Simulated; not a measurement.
Two G0W0 runs on SnS (rocksalt (001) film, 3 layers).

The cell holds 6 atoms: 3 Sn and 3 S. Its edges and angles: a = 4.101 Å, b = 4.101 Å, c = 34.200 Å, α = 90.0°, β = 90.0°, γ = 90.0°. It derives from SnS. Vacuum lies along c.

```xyz
6
Lattice="4.1012 0.0000 0.0000 0.0000 4.1012 0.0000 0.0000 0.0000 34.2000" Properties=species:S:1:pos:R:3
Sn    0.0000    0.0000   14.3397
S     2.0506    2.0506   14.3413
Sn    2.0506    2.0506   17.1000
S     0.0000    0.0000   17.1000
Sn    0.0000    0.0000   19.8603
S     2.0506    2.0506   19.8587
```

The structure was relaxed with PBEsol (ions only). The runs that relaxed it are not among those shown.

The first (start PBEsol, 4×4×1 mesh, 461 empty bands, screening to 50 eV, PAW set soft_1 files; 8 threads of Arm Neoverse V1, shared host) gave, on its mesh: starting gap 0.28 eV, G0W0 gap 0.26 eV, mean of 1 + 4πα/V (set by the cell height) 19.44, 79 s.

Q: The second changes empty bands from 461 to 193 and screening cutoff (eV) from 50.0 to 28. What does it give?

It gave: starting gap 0.28 eV, G0W0 gap 0.10 eV, mean of 1 + 4πα/V (set by the cell height) 19.88, 25 s. The G0W0 gap moves by −0.16 eV, +0.00 eV from the start and −0.16 eV from the correction. Σc changes by +0.30 eV at the valence top and +0.15 eV at the conduction bottom, and Σx − Vxc between them by +0.0002 eV.

Limits: not at the basis limit; coarse mesh for a sheet; no spin-orbit coupling.

[Paths, hosts, dates, memory and timing lines, banners, echoed tables and standing remarks are left out of the program output.]

[Logs are printed without paths, hosts, clocks, repeated set-up lines and the standing remarks that a program may print on its own settings, such as how far it seeks lower states.]

[Runs of the session that timed out or met a known fault of the program may be left out.]

[Cells called generated may have been cut or substituted from an entry of the Crystallography Open Database or the Materials Project.]

[Hosts, paths, dates, database ids (printed as entryN), source tags and the programs' standing remarks are cut or masked in the printed files.]
